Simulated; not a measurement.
# Simulated STM of Pt(100)-p(2x2)-Te, hollow site, part 2 of 3

What would an STM show on Pt(100)-p(2x2)-Te, hollow site at several biases?

Plane-wave DFT, PBEsol, built-in PAW (the session's first sound run).

So far, work function, upper face (eV): step 2 (relaxing the slab) 4.56.

## Step 3: Band densities for the images

This step: plane-wave DFT, PBEsol, built-in PAW; Tersoff-Hamann images.

In the Tersoff-Hamann model the current follows the density of the states between the Fermi level and the bias, at the tip's place. That density is a faint tail, so the mesh is dense, empty bands are added and converged tightly, and narrow windows give the spectrum.

File input.yaml:

```yaml
crystal:
  lattice:
    - [5.5437171645, 0.0, 0.0]
    - [0.0, 5.5437171645, 0.0]
    - [0.0, 0.0, 24.8715581839]
  atoms:
    - { symbol: Pt, position: [0.25, 0.25, 0.3417558296] }
    - { symbol: Pt, position: [0.25, 0.75, 0.3417558296] }
    - { symbol: Pt, position: [0.75, 0.25, 0.3417558296] }
    - { symbol: Pt, position: [0.75, 0.75, 0.3417558296] }
    - { symbol: Pt, position: [0.0, 0.0, 0.4205607032] }
    - { symbol: Pt, position: [0.0, 0.5, 0.4205607032] }
    - { symbol: Pt, position: [0.5, 0.0, 0.4205607032] }
    - { symbol: Pt, position: [0.5, 0.5, 0.4205607032] }
    - { symbol: Pt, position: [0.25, 0.25, 0.4981521202] }
    - { symbol: Pt, position: [0.25, 0.75, 0.4987025504] }
    - { symbol: Pt, position: [0.75, 0.25, 0.4987025504] }
    - { symbol: Pt, position: [0.75, 0.75, 0.5003875709] }
    - { symbol: Pt, position: [-0.0065630936, -0.0065630936, 0.5783067644] }
    - { symbol: Pt, position: [-0.0065630936, 0.5065630936, 0.5783067644] }
    - { symbol: Pt, position: [0.5065630936, -0.0065630936, 0.5783067644] }
    - { symbol: Pt, position: [0.5065630936, 0.5065630936, 0.5783067644] }
    - { symbol: Te, position: [0.25, 0.25, 0.6451503341] }
kpoints:
  mp_grid: { grid: [12, 12, 1] }
hamiltonian:
  xc: pbesol
scf:
  occupations: { method: fermi_dirac, width: 0.05 }
  convergence: { dr2_threshold: 1.0e-09 }
  n_extra_bands: 33
efield:
  axis: 3
  dipole_correction: true
  ramp_position: 0.97
  ramp_width: 0.06
output:
  band_densities:
    - { e_range: [-0.2, 0] }
    - { e_range: [-0.7, 0] }
    - { e_range: [-1.5, 0] }
    - { e_range: [0, 0.2] }
    - { e_range: [0, 0.7] }
    - { e_range: [0, 1.5] }
    - { e_range: [-2.0, -1.8] }
    - { e_range: [-1.8, -1.6] }
    - { e_range: [-1.6, -1.4] }
    - { e_range: [-1.4, -1.2] }
    - { e_range: [-1.2, -1.0] }
    - { e_range: [-1.0, -0.8] }
    - { e_range: [-0.8, -0.6] }
    - { e_range: [-0.6, -0.4] }
    - { e_range: [-0.4, -0.2] }
    - { e_range: [0.2, 0.4] }
    - { e_range: [0.4, 0.6] }
    - { e_range: [0.6, 0.8] }
    - { e_range: [0.8, 1.0] }
    - { e_range: [1.0, 1.2] }
    - { e_range: [1.2, 1.4] }
    - { e_range: [1.4, 1.6] }
    - { e_range: [1.6, 1.8] }
    - { e_range: [1.8, 2.0] }
  band_residual_tolerance: 0.0001
  dos: { projected: true, e_range: [-5, 4] }
  write_potential: true
  write_density: true
  volumetric_format: npy
```

Launch:

```sh
$ dft run input.yaml --threads 4 --pin off --max-ram 12288MiB --backend cpu --events-out ev --progress --plain --runs-dir out
```

Numbers of over 12 decimals in the logs are rounded to 6 here.

What it wrote:

```text
[...]
Crystal: 17 atoms, lattice volume = 764.373 Å³
Basis set: ecut = 420 eV, 14967 PW (Γ)
Bands: 185, of which v1, the nominal top of the filled ones, is band 152 counted from 1 (151 counted from 0)
Symmetry: 8 space group operations
[...]
k-points: 28 of 144
[...]
SCF iter   1: F=—  HF=-205037.333783 eV  |F-HF|=—  |Δ(HF+E_count)|=         —  Δρ=9.98e-3  dr2=6.73e0  ethr=1.77e-3  p=0.140 e·Å  D=3.32e-2 V/Å  ΔV_dip=-0.83 eV  dr2_dipole=1.87e0  V_vac-E_F(+/−)=4.46/5.29 eV  ⟨swp⟩=7.6  Hψ=21511  notcnv=0  defer=416
[...]
SCF iter  15: F=-205037.160414 eV  HF=-205037.160414 eV  |F-HF|=4.07e-10  |Δ(HF+E_count)|=   2.74e-9  Δρ=1.79e-7  dr2=4.97e-10  ethr=1.00e-12  p=0.214 e·Å  D=5.08e-2 V/Å  ΔV_dip=-1.26 eV  dr2_dipole=1.37e-12  V_vac-E_F(+/−)=4.54/5.81 eV  ⟨swp⟩=21.5  Hψ=22851  notcnv=0
SCF 1 converged in 15 iterations: F = -205037.160414 eV  dr2 = 4.97e-10
[...]
SCF converged after 15 iterations
Free energy (F): -205037.160414 eV
[...]
Internal energy: -205036.915650 eV  (E = F + TS)
E sigma→0 (E₀):  -205037.038032 eV
Entropy (-TS):   -0.244764 eV (-14.398 meV/atom)
Fermi energy:    4.359418 eV
Dipole field:    D = 0.050754 V/Å  (p = 0.214394 e·Å, saw-weighted, corrected)
Work function:   Φ+ = 4.5431 eV   Φ− = 5.8054 eV
[...]
--- Band table (eV; the first three rows and the last of 28) ---
  k-point 0: bands = [... 148 lower, 4.3323, 4.4663, 4.6112, 4.6112, 4.8564, 4.8572, 4.8738, 5.1163, ... 29 higher]
  k-point 1: bands = [... 148 lower, 4.4292, 4.4819, 4.5641, 4.7051, 4.7220, 4.7781, 4.8122, 5.0084, ... 29 higher]
  k-point 2: bands = [... 148 lower, 4.3322, 4.3468, 4.4399, 4.5301, 4.5904, 4.7522, 4.7761, 4.9069, ... 29 higher]
  k-point 27: bands = [... 148 lower, 3.3858, 3.5353, 3.9525, 3.9525, 4.3591, 4.3828, 4.4436, 4.4559, ... 29 higher]
--- Band densities, each state counted as filled ---
  window                                       electrons  max residual (eV)  cut levels
  e_range: [-0.2, 0]                            5.722222             3.1e-6           0
  e_range: [-0.7, 0]                           17.902778             3.1e-6           0
  e_range: [-1.5, 0]                           38.652778             3.1e-6           0
  e_range: [0, 0.2]                             5.666667             1.7e-5           0
  e_range: [0, 0.7]                            10.791667             3.6e-5           0
  e_range: [0, 1.5]                            15.500000             3.6e-5           0
  e_range: [-2, -1.8]                           4.875000             2.0e-6           0
  e_range: [-1.8, -1.6]                         4.777778             2.0e-6           0
  e_range: [-1.6, -1.4]                         5.138889             2.0e-6           0
  e_range: [-1.4, -1.2]                         5.541667             1.9e-6           0
  e_range: [-1.2, -1]                           4.750000             1.9e-6           0
  e_range: [-1, -0.8]                           5.763889             2.1e-6           0
  e_range: [-0.8, -0.6]                         4.708333             2.1e-6           0
  e_range: [-0.6, -0.4]                         4.847222             2.1e-6           0
  e_range: [-0.4, -0.2]                         4.972222             2.1e-6           0
  e_range: [0.2, 0.4]                           2.916667             1.9e-5           0
  e_range: [0.4, 0.6]                           1.375000             3.4e-5           0
  e_range: [0.6, 0.8]                           1.458333             3.6e-5           0
  e_range: [0.8, 1]                             2.069444             3.2e-5           0
  e_range: [1, 1.2]                             0.875000             2.4e-5           0
  e_range: [1.2, 1.4]                           0.750000             2.5e-5           0
  e_range: [1.4, 1.6]                           1.041667             2.9e-5           0
  e_range: [1.6, 1.8]                           0.972222             3.2e-5           0
  e_range: [1.8, 2]                             1.388889             3.4e-5           0
```

It took 4.3 min on 4 threads of Arm Neoverse V1, shared host; peak memory 5.4 GiB; 17 min of CPU time.

Numbers from this step:

```yaml
energy_at_zero_smearing: -205037.0380 eV
work_function_upper_face: 4.543 eV
work_function_lower_face: 5.805 eV
dipole_along_the_normal: 0.2144 e·Å
decay_constant_at_minus_0p2_v: 1.209 Å⁻¹
decay_constant_at_minus_0p7_v: 1.247 Å⁻¹
decay_constant_at_minus_1p5_v: 1.286 Å⁻¹
decay_constant_at_plus_0p2_v: 1.216 Å⁻¹
decay_constant_at_plus_0p7_v: 1.135 Å⁻¹
decay_constant_at_plus_1p5_v: 1.113 Å⁻¹
step_between_the_vacuum_levels: -1.262 eV
```

Tip height over the top atom over a1 and a2. Constant current at the density 4.925e-06 e/Å^3, sample bias +0.7 V.

Ten even steps from '_' (3.24 Å) to '@' (4.37 Å):
```
++****##########****++====--::::::--====
==++**************++====--::......::--==
====++++++++++++++====--::....__....::--
--====++++++++++====--::....______....::
----====++++++====----::..__________..::
--====++++++++++====--::....______....::
====++++++++++++++====--::....__....::--
==++**************++====--::......::--==
++****##########****++====--::::::--====
**####%%%%%%%%%%####**++====------====++
####%%%%%%%%%%%%%%####**++====--====++**
##%%%%@@@@@@@@@@%%%%##****++======++****
%%%%@@@@@@@@@@@@@@%%%%##**++++==++++**##
%%%%@@@@@@@@@@@@@@%%%%##**++++++++++**##
%%%%@@@@@@@@@@@@@@%%%%##**++++++++++**##
%%%%@@@@@@@@@@@@@@%%%%##**++++++++++**##
%%%%@@@@@@@@@@@@@@%%%%##**++++==++++**##
##%%%%@@@@@@@@@@%%%%##****++======++****
####%%%%%%%%%%%%%%####**++====--====++**
**####%%%%%%%%%%####**++====------====++
```
Columns: a1 from 0 to 0.95; rows upwards: a2 from 0 to 0.95.

Tip height over the top atom over a1 and a2. Constant current at the density 1.256e-05 e/Å^3, sample bias +1.5 V.

Ten even steps from '0' (3.26 Å) to '9' (4.38 Å):
```
56677777665433222334
45566666554332111233
34555555543321000123
33445554433210000012
23444444432210000012
33445554433210000012
34555555543321000123
45566666554332111233
56677777665433222334
67778887776543323345
77888888877654333456
78899999887655444556
78999999987765444567
88999999988765545567
88999999988765545567
88999999988765545567
78999999987765444567
78899999887655444556
77888888877654333456
67778887776543323345
```
Columns: a1 from 0 to 0.95; rows upwards: a2 from 0 to 0.95.

Tip height over the top atom over a1 and a2. Constant current at the density 1.304e-06 e/Å^3, sample bias -0.2 V.

Values in Å, 12 rows by 16 columns, each cell a mean:
```
3.80 3.90 3.97 4.02 4.03 4.01 3.96 3.88 3.76 3.63 3.50 3.40 3.37 3.42 3.52 3.65
3.61 3.70 3.77 3.82 3.83 3.81 3.76 3.69 3.57 3.47 3.37 3.30 3.28 3.31 3.38 3.48
3.49 3.57 3.64 3.68 3.69 3.67 3.63 3.56 3.46 3.37 3.30 3.25 3.23 3.26 3.31 3.38
3.55 3.64 3.70 3.75 3.76 3.74 3.69 3.62 3.51 3.42 3.33 3.27 3.25 3.28 3.34 3.43
3.72 3.82 3.90 3.94 3.96 3.94 3.89 3.81 3.69 3.56 3.45 3.36 3.33 3.37 3.47 3.58
3.91 4.02 4.09 4.14 4.15 4.13 4.08 4.00 3.87 3.74 3.60 3.48 3.44 3.50 3.62 3.76
4.08 4.18 4.25 4.30 4.31 4.29 4.24 4.17 4.04 3.90 3.75 3.62 3.56 3.64 3.77 3.92
4.17 4.27 4.34 4.39 4.40 4.38 4.33 4.26 4.13 3.99 3.84 3.70 3.64 3.72 3.86 4.02
4.21 4.31 4.38 4.43 4.44 4.42 4.37 4.30 4.17 4.03 3.88 3.74 3.68 3.76 3.90 4.06
4.19 4.29 4.37 4.41 4.42 4.40 4.36 4.28 4.15 4.01 3.86 3.72 3.66 3.74 3.89 4.04
4.12 4.22 4.29 4.34 4.35 4.33 4.28 4.21 4.08 3.94 3.79 3.65 3.60 3.67 3.81 3.96
3.99 4.10 4.17 4.22 4.23 4.21 4.16 4.08 3.95 3.82 3.67 3.54 3.49 3.56 3.69 3.84
```
Columns: a1 from 0 to 0.95; rows upwards: a2 from 0 to 0.95.

Tip height over the top atom over a1 and a2. Constant current at the density 1.111e-04 e/Å^3, sample bias -0.7 V.

Ten even steps from '0' (1.53 Å) to '9' (3.09 Å):
```
34556665543221000122
23444444432210000012
12223332221100000001
11111111111000000000
00000000000000000000
11111111111000000000
12223332221100000001
23444444432210000012
34556665543221000122
45677777654321101123
56788888765432101234
67889998876542101245
78899999887542101245
78999999987643101346
78999999987643101346
78999999987643101346
78899999887542101245
67889998876542101245
56788888765432101234
45677777654321101123
```
Columns: a1 from 0 to 0.95; rows upwards: a2 from 0 to 0.95.

Density over a1 and a2. Constant height 4 Å over the top atom, sample bias -1.5 V.

Ten even steps from '_' (0.09 × 1e-5 e/Å³) to '@' (1.76 × 1e-5 e/Å³):
```
....::::------::::......______________..
__......::::::......____________________
____..............______________________
__________..____________________________
________________________________________
__________..____________________________
____..............______________________
__......::::::......____________________
....::::------::::......______________..
::::----======----::::..______________..
::--==++++++++++==--::....__________....
--==++**######**++==--::....______....::
--++**##%%%%%%##**++--::....______....::
==++##%%@@@@@@%%##++==--::..______..::--
==++##%%@@@@@@%%##++==--::....__....::--
==++##%%@@@@@@%%##++==--::..______..::--
--++**##%%%%%%##**++--::....______....::
--==++**######**++==--::....______....::
::--==++++++++++==--::....__________....
::::----======----::::..______________..
```
Columns: a1 from 0 to 0.95; rows upwards: a2 from 0 to 0.95.

Table of local density of states 4 A over the top atom by energy, zero at the Fermi level; values in e/(Å³ eV):

```tsv
energy (eV)	mean over the cell	over Te (atom 17)	over Pt (atom 13)
-1.90	9.3e-7	3.3e-6	8.1e-7
-1.70	2.1e-6	7.7e-6	1.8e-6
-1.50	3.0e-6	1.1e-5	2.5e-6
-1.30	2.9e-6	1.2e-5	2.3e-6
-1.10	2.3e-6	8.5e-6	1.9e-6
-0.90	3.6e-6	1.3e-5	3.0e-6
-0.70	2.8e-6	9.9e-6	2.4e-6
-0.50	2.7e-6	8.5e-6	2.5e-6
-0.30	3.1e-6	1.0e-5	2.8e-6
-0.10	6.5e-6	2.2e-5	5.7e-6
0.10	4.7e-6	1.4e-5	4.4e-6
0.30	6.6e-6	1.5e-5	6.4e-6
0.50	6.4e-6	1.6e-5	6.0e-6
0.70	1.3e-5	3.5e-5	1.3e-5
0.90	1.6e-5	4.2e-5	1.6e-5
1.10	5.3e-6	1.3e-5	5.2e-6
1.30	5.4e-6	1.2e-5	5.3e-6
1.50	1.7e-5	4.8e-5	1.6e-5
1.70	1.9e-5	4.9e-5	1.8e-5
1.90	2.3e-5	3.8e-5	2.3e-5
```

States from 0 to 0.7 eV. The planar mean of the window's density by height over the top atom:

```tsv
height over the top atom (Å)	planar mean of the window's density (e/Å³)
1.50	0.00145
1.75	8.4e-4
2.00	4.8e-4
2.25	2.7e-4
2.50	1.5e-4
2.75	8.6e-5
3.00	4.8e-5
3.25	2.7e-5
3.50	1.5e-5
3.75	8.7e-6
4.00	4.9e-6
4.25	2.8e-6
4.50	1.6e-6
4.75	9.1e-7
5.00	5.2e-7
5.25	3.0e-7
5.50	1.7e-7
5.75	9.8e-8
6.00	5.6e-8
6.25	3.3e-8
6.50	1.9e-8
6.75	1.1e-8
7.00	6.5e-9
```

Projected DOS per atom over height of the atomic layer and energy from the Fermi level. Layers: Pt4 Pt4 Pt4 Pt4 Te from below.

Values in states/eV, 22 rows by 5 columns, each cell a mean:
```
0.16 0.19 0.22 0.27 0.30
0.12 0.14 0.13 0.18 0.20
0.15 0.17 0.17 0.19 0.18
0.22 0.25 0.21 0.24 0.45
0.17 0.25 0.17 0.20 0.31
0.29 0.27 0.30 0.29 0.57
0.18 0.20 0.18 0.18 0.25
0.46 0.32 0.37 0.47 0.90
0.51 0.47 0.49 0.55 0.62
1.89 1.87 1.63 1.01 0.52
1.51 1.60 1.56 1.08 0.39
2.27 1.37 1.18 1.51 0.32
2.25 1.13 1.25 1.71 0.35
1.92 1.02 1.28 1.77 0.40
1.80 1.16 1.18 1.72 0.44
2.49 1.12 1.23 1.81 0.50
1.51 0.82 0.87 1.67 0.82
1.76 1.74 1.64 1.86 0.90
1.53 1.86 2.08 1.79 0.70
1.21 1.39 1.54 1.48 0.87
1.18 1.31 1.31 1.26 0.79
1.04 1.42 1.26 1.69 1.18
```
Columns: height of the atomic layer (Å) from 8.5 to 16.0 (not evenly spaced); rows upwards: energy from the Fermi level (eV) from -4.97 to 3.92.

Band density in the ca plane at fractional y = 0.250, with atoms of Pt and Te within 0.2 Å of it.

Ten steps, logarithmic in the rise over the least value, from '0' (0.00 Å⁻³) to '9' (0.18 Å⁻³), each cell a mean:
```
23433311111124443112211111000000000000000000
35777741111257886311111000000000000000000000
46899852001369998520010000000000000000000000
47899862001379998520000000000000000000000000
46889852001369998520110000000000000000000000
35777741111257886311111000000000000000000000
23333311111124443112211111000000000000000000
22222211221112332111111122111000000000000000
35655531111146665311112222321100000000000000
57888862011368998520112222332100000000000000
57999973001479998630023222343100000000000000
57999973001479998630023222343100000000000000
57888852011368997520112222332100000000000000
35555531111146665311112222321100000000000000
22222211221112322111111112111000000000000000
```
Columns run along c (16.0 Å, from fractional 0.29 to 0.93 of the cell), rows up along a (5.5 Å). Atoms in or near the plane, at fractional coordinates: Pt at (0.34, 0.25), Pt at (0.34, 0.75), Pt at (0.50, 0.25), Pt at (0.50, 0.75), Te at (0.65, 0.25).

Band density in the ca plane at fractional y = 0.250, with atoms of Pt and Te within 0.2 Å of it.

Ten steps, logarithmic in the rise over the least value, from '0' (0.00 Å⁻³) to '9' (0.52 Å⁻³), each cell a mean:
```
23444311222123443112211111000000000000000000
45677641111257876311111100000000000000000000
57888863001378998521111000000000000000000000
58999973001479998631000000000000000000000000
57888862001368998521111000000000000000000000
45677631121247776311111100000000000000000000
23444311222123443112211111100000000000000000
23332211222112332112111122210000000000000000
35565531121135665211111223321000000000000000
57888852111368887421112222332100000000000000
68999974101479998631012222232100000000000000
68999974101479998631012222232100000000000000
57888852111268887421112222332100000000000000
35565521221135665211111223321000000000000000
23332211222112332112111122210000000000000000
```
Columns run along c (16.0 Å, from fractional 0.29 to 0.93 of the cell), rows up along a (5.5 Å). Atoms in or near the plane, at fractional coordinates: Pt at (0.34, 0.25), Pt at (0.34, 0.75), Pt at (0.50, 0.25), Pt at (0.50, 0.75), Te at (0.65, 0.25).

Band density in the ca plane at fractional y = 0.250, with atoms of Pt and Te within 0.2 Å of it.

Values in units of 1e-1 Å⁻³, 8 rows by 16 columns, each cell a mean:
```
1.0 1.9 0.4 0.2 0.6 1.8 0.3 0.3 0.1 0.1 0.0 0.0 0.0 0.0 0.0 0.0
4.1 8.7 2.7 0.1 2.8 6.3 1.3 0.1 0.1 0.0 0.0 0.0 0.0 0.0 0.0 0.0
3.1 6.5 1.9 0.1 2.1 5.2 1.0 0.2 0.1 0.0 0.0 0.0 0.0 0.0 0.0 0.0
0.7 1.0 0.2 0.2 0.3 0.9 0.2 0.3 0.1 0.1 0.0 0.0 0.0 0.0 0.0 0.0
1.1 2.0 0.4 0.2 0.6 1.9 0.3 0.2 0.2 0.3 0.1 0.0 0.0 0.0 0.0 0.0
4.5 9.5 2.9 0.1 3.2 6.8 1.4 0.1 0.2 0.4 0.3 0.0 0.0 0.0 0.0 0.0
3.4 7.0 2.0 0.1 2.4 5.6 1.0 0.1 0.2 0.4 0.2 0.0 0.0 0.0 0.0 0.0
0.7 1.0 0.2 0.2 0.3 0.9 0.2 0.2 0.2 0.2 0.1 0.0 0.0 0.0 0.0 0.0
```
Columns run along c (16.0 Å, from fractional 0.29 to 0.93 of the cell), rows up along a (5.5 Å). Atoms in or near the plane, at fractional coordinates: Pt at (0.34, 0.25), Pt at (0.34, 0.75), Pt at (0.50, 0.25), Pt at (0.50, 0.75), Te at (0.65, 0.25).

By hand: a state at energy E under a flat barrier decays with κ = 0.512 √(barrier in eV) Å⁻¹. For the window at +0.2 V the mean barrier is 4.54 − (+0.10) = 4.44 eV, so κ = 1.08 Å⁻¹ for states at the zone centre; the fit gives 1.22 Å⁻¹. It is larger, as for states with momentum along the surface, which decay faster.

Over the biases and setpoints the corrugation runs from 1.0 to 1.6 Å.

(Part 2 of 3 ends here.)

[Logs are printed without paths, hosts, clocks, repeated set-up lines and the standing remarks that a program may print on its own settings, such as how far it seeks lower states.]

[Hosts, paths, dates, database ids (printed as entryN), source tags and the programs' standing remarks are cut or masked in the printed files.]
